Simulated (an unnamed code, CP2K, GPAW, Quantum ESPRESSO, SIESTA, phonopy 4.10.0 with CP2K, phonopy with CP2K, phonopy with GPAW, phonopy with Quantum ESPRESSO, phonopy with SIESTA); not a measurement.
# ScB (Pm-3m): zone-centre modes from displaced atoms, part 3 of 3

Aim: the zone-centre modes of ScB (Pm-3m) from the forces on displaced atoms, in more than one program.

Quantum ESPRESSO 7.5; DFT LDA, scalar-relativistic, plane waves, JTH PAW pseudopotentials (first level; the others are named where they enter).

So far, highest optical zone-centre mode (no LO-TO term) (cm⁻¹): step 5 (force constants by phonopy, Quantum ESPRESSO LDA (own cell)) 361; step 8 (from forces to phonons, GPAW LDA (own cell)) 361; step 11 (force constants by phonopy, SIESTA LDA DZP) 350.

The structure was built from a prototype and need not be the compound's stable phase.

## (14) Displaced cells, CP2K GFN1-xTB

Extended tight binding keeps a minimal basis and fitted matrix elements, to save cost against DFT; its parameters were fitted to molecules.

This step: GFN1-xTB tight binding, periodic (CP2K 2026.2).

Input file forces.py:

```python
import os
import numpy as np
from ase.io import read, write
from ase.calculators.cp2k import CP2K
from glob import glob

INP = '''&FORCE_EVAL
 &DFT
  &QS
   METHOD xTB
   EPS_DEFAULT 1E-12
   &XTB
    GFN_TYPE 1
    DO_EWALD T
    CHECK_ATOMIC_CHARGES F
   &END
  &END
  &POISSON
   &EWALD
    EWALD_TYPE SPME
    ALPHA 1.0
    GMAX 75
   &END
  &END
  &KPOINTS
   SCHEME MONKHORST-PACK 14 14 14
   GAMMA_CENTERED T
  &END
  &SCF
   EPS_SCF 1E-6
   SCF_GUESS ATOMIC
   ADDED_MOS 8
   &DIAGONALIZATION
   &END
   &MIXING
    METHOD BROYDEN_MIXING
    ALPHA 0.2
    NBUFFER 10
   &END
   &SMEAR
    METHOD FERMI_DIRAC
    ELECTRONIC_TEMPERATURE 1160
   &END
  &END
 &END
&END'''

def calculator(label):
    return CP2K(command='mpirun -n 4 cp2k.psmp -s', label=label, xc=None, basis_set=None, basis_set_file=None, potential_file=None,
                pseudo_potential=None, cutoff=None, max_scf=200, poisson_solver=None, stress_tensor=False, print_level='MEDIUM', inp=INP)

forces = []
for name in sorted(glob('POSCAR-*')):
    atoms = read(name, format='vasp')
    atoms.calc = calculator(name.replace('POSCAR', 'disp'))
    forces.append(atoms.get_forces())
    print(name, 'energy', round(atoms.get_potential_energy(), 6), 'eV  largest force', round(float(abs(forces[-1]).max()), 5), 'eV/A', flush=True)
    atoms.calc.close()
np.save('forces.npy', np.array(forces))
```

Input file POSCAR:

```
Sc B 
 1.0000000000000000
     2.9042186999999990    0.0000000000000000    0.0000000000000000
     0.0000000000000000    2.9042186999999990    0.0000000000000000
     0.0000000000000000    0.0000000000000000    2.9042186999999990
 Sc  B  
   1   1
Direct
  0.5000000000000000  0.5000000000000000  0.5000000000000000
  0.0000000000000000  0.0000000000000000  0.0000000000000000
```

Input file displace.py:

```python
import phonopy
from phonopy.interface.calculator import read_crystal_structure, write_supercells_with_displacements

cell, info = read_crystal_structure('POSCAR', interface_mode='vasp')
ph = phonopy.Phonopy(cell, supercell_matrix=[1, 1, 1], primitive_matrix='P')
ph.generate_displacements(distance=0.03)
write_supercells_with_displacements('vasp', ph.supercell, ph.supercells_with_displacements)
ph.save('phonopy_disp.yaml')
print(len(ph.supercells_with_displacements), 'displaced supercells of', len(ph.supercell), 'atoms')
```

On the command line:

```console
$ python displace.py
$ python forces.py
```

Output:

```text
POSCAR-001 energy -64.816305 eV  largest force 0.04861 eV/A
POSCAR-002 energy -64.816305 eV  largest force 0.04861 eV/A
```

Hardware: 4 MPI ranks of Intel Xeon at 2.50GHz (Skylake/Cascade Lake), shared host.

Worked out from the results:

| Property | Result |
| --- | --- |
| net force left over, by displaced cell | 0, 0 eV/Å |

The largest force component is 0.049 eV/Å.

## (15) From forces to phonons, CP2K GFN1-xTB

Input file phonons.py:

```python
import numpy as np
import phonopy

ph = phonopy.load('phonopy_disp.yaml', produce_fc=False, is_nac=False)
f = np.load('forces.npy')
ph.forces = f - f.mean(axis=1, keepdims=True)
ph.produce_force_constants()
ph.symmetrize_force_constants()
ph.run_qpoints([[0, 0, 0]])
print('THz', np.round(ph.qpoints.frequencies[0], 3))
ph.set_irreps([0, 0, 0], degeneracy_tolerance=0.05)
ph.show_irreps()
```

On the command line:

```console
$ python phonons.py
```

Output:

```text
THz [0.    0.    0.    6.741 6.741 6.741]

-------------------------------
  Irreducible representations
-------------------------------
q-point: [0. 0. 0.]
Point group: m-3m
Point group at q-point: m-3m

Original rotation matrices:

     1         2         3         4         5         6
 --------  --------  --------  --------  --------  --------
  1  0  0  -1  0  0   0 -1  0   0  1  0  -1  0  0   1  0  0
  0  1  0   0 -1  0   1  0  0  -1  0  0   0 -1  0   0  1  0
  0  0  1   0  0 -1   0  0  1   0  0 -1   0  0  1   0  0 -1

     7         8         9        10        11        12
 --------  --------  --------  --------  --------  --------
[...]
13        14        15        16        17        18
 --------  --------  --------  --------  --------  --------
[...]
37        38        39        40        41        42
[...]
43        44        45        46        47        48
[...]
Transformation matrix:

 1.000  0.000  0.000
 0.000  1.000  0.000
 0.000  0.000  1.000

Rotation matrices after transformation matrix:

[...]
C4        S4       C4^2       sgh       C2        sgd
[...]
C4^2       sgh       C2        sgd       C3        S6
[...]
C2        sgd       C3        S6        C4        S4
[...]
C3        S6        C2        sgd       C3        S6
[...]
C4        S4        C3        S6        C4        S4
[...]
C3        S6        C2        sgd       C3        S6
 --------  --------  --------  --------  --------  --------
[...]
C2        sgd       C3        S6        C4        S4
 --------  --------  --------  --------  --------  --------
[...]
0  0 -1   0  0  1   0  0 -1   0  0  1   0  0 -1   0  0  1
  0 -1  0   0  1  0  -1  0  0   1  0  0   0  1  0   0 -1  0

Character table:

  1 (  -0.000): T1u
    ( 3,   0.0) ( 3, 180.0) ( 1,   0.0) ( 1, 180.0) ( 1, 180.0) ( 1,   0.0)
    ( 1,   0.0) ( 1, 180.0) ( 1, 180.0) ( 1,   0.0) ( 1, 180.0) ( 1,   0.0)
    ( 1, 180.0) ( 1,   0.0) ( 1, 180.0) ( 1,   0.0) ( 0,   0.0) ( 0,   0.0)
[...]
4 (   6.741): T1u
[...]
( 0,   0.0) ( 0,   0.0) ( 1, 180.0) ( 1,   0.0) ( 0,   0.0) ( 0,   0.0)
    ( 1, 180.0) ( 1,   0.0) ( 0,   0.0) ( 0,   0.0) ( 1,   0.0) ( 1, 180.0)
```

Worked out from the results:

| Item | Value |
| --- | --- |
| highest optical zone-centre mode (no LO-TO term) | 224.9 cm⁻¹ |
| lowest optical zone-centre mode | 224.9 cm⁻¹ |

No LO-TO term; unit eigenvectors of the mass-weighted matrix. The modes at Γ (shares of kinetic energy by element, %):

```csv
mode,frequency (cm⁻¹),symmetry,Sc %,B %
1,0.0,T1u,81,19
2,0.0,T1u,81,19
3,0.0,T1u,81,19
4,224.9,T1u,19,81
5,224.9,T1u,19,81
6,224.9,T1u,19,81
```

The highest optical mode goes from 361 cm⁻¹ in the first level to 225 cm⁻¹ in the same cell, which was relaxed with LDA and not with GFN1-xTB.

## (16) The two compared: Quantum ESPRESSO LDA JTH PAW 40 (own cell) and CP2K GFN1-xTB

Numbers from this step:

- root-mean-square difference: 136.4 cm⁻¹
- largest difference: 136.4 cm⁻¹

Optical modes, paired by symmetry label. Frequencies side by side, by row:

```csv
q (reciprocal lattice),mode,Quantum ESPRESSO LDA JTH PAW 40 (own cell) (cm⁻¹),CP2K GFN1-xTB (cm⁻¹)
0 0 0,4,361.2,224.9
0 0 0,5,361.2,224.9
0 0 0,6,361.2,224.9
```

The largest difference on the solved modes is 136.4 cm⁻¹, 38 % of the first level's highest frequency, on a mode that goes from 361 to 225 cm⁻¹.

## (17) The ladder

Results are set side by side.

Optical modes at the zone centre, no LO-TO term. Levels:

```csv
level,volume (Å³/atom),highest (cm⁻¹),median (cm⁻¹),lowest optical (cm⁻¹),imaginary modes
Quantum ESPRESSO LDA JTH PAW 40 (own cell),12.25,361.2,361.2,361.2,0
GPAW LDA 650 (own cell),12.22,361.1,361.1,361.1,0
SIESTA LDA DZP,12.25,350.1,350.1,350.1,0
CP2K GFN1-xTB,12.25,224.9,224.9,224.9,0
```

The highest mode spans 224.9 to 361.2 cm⁻¹ over the rows.

## (18) What came out

```json
{"space group after relaxation": "Pm-3m", "highest and lowest optical mode, Quantum ESPRESSO LDA JTH PAW 40 (own cell)": "361 and 361 cm⁻¹", "highest and lowest optical mode, GPAW LDA 650 (own cell)": "361 and 361 cm⁻¹", "highest and lowest optical mode, SIESTA LDA DZP": "350 and 350 cm⁻¹", "highest and lowest optical mode, CP2K GFN1-xTB": "225 and 225 cm⁻¹", "highest optical zone-centre mode (no LO-TO term) (first level)": "361.2 cm⁻¹"}
```

In words: With Quantum ESPRESSO LDA the optical modes of ScB at the zone centre lie at 361 cm⁻¹, so it is stable at Γ. In the first level's cell, SIESTA LDA DZP misses Quantum ESPRESSO LDA JTH PAW 40 by 3.1 %, and CP2K GFN1-xTB, the farthest, misses it by 38 % of its highest frequency (root mean square). Each in its own relaxed cell, GPAW LDA 650 misses Quantum ESPRESSO LDA JTH PAW 40 by 0.047 % of its highest frequency (root mean square). Of the further levels GPAW LDA 650 (own cell) and SIESTA LDA DZP stand closest, 3.0 % apart by the same measure. Where modes are paired by rank, a crossing of modes can hide larger changes than these shares show. No phonons were obtained from GPAW LDA dzp. No row of the table has an imaginary mode at the zone centre; other wavevectors were not solved. Fitted and semiempirical models are trusted only near the systems that they were fitted to. These are harmonic frequencies at zero temperature: anharmonic shifts and linewidths and thermal expansion are left out. In a metal the frequencies hang on the k mesh and the smearing, most of all near Kohn anomalies. The unnamed code's run uses PAW files made for PBE under another functional. The structure is a hypothetical one, built on a prototype. The electrons are smeared by 0.0999611 and 0.1 eV in the forces, which acts like an electron temperature; in a metal or semimetal, modes can move by several per cent with it and with the k mesh.

[Host names and launcher messages were left out of these logs when they were recorded.]

[Logs are printed without paths, hosts, clocks, repeated set-up lines and the standing remarks that a program may print on its own settings, such as how far it seeks lower states.]

[Hosts, paths, dates, database ids (printed as entryN), source tags and the programs' standing remarks are cut or masked in the printed files.]
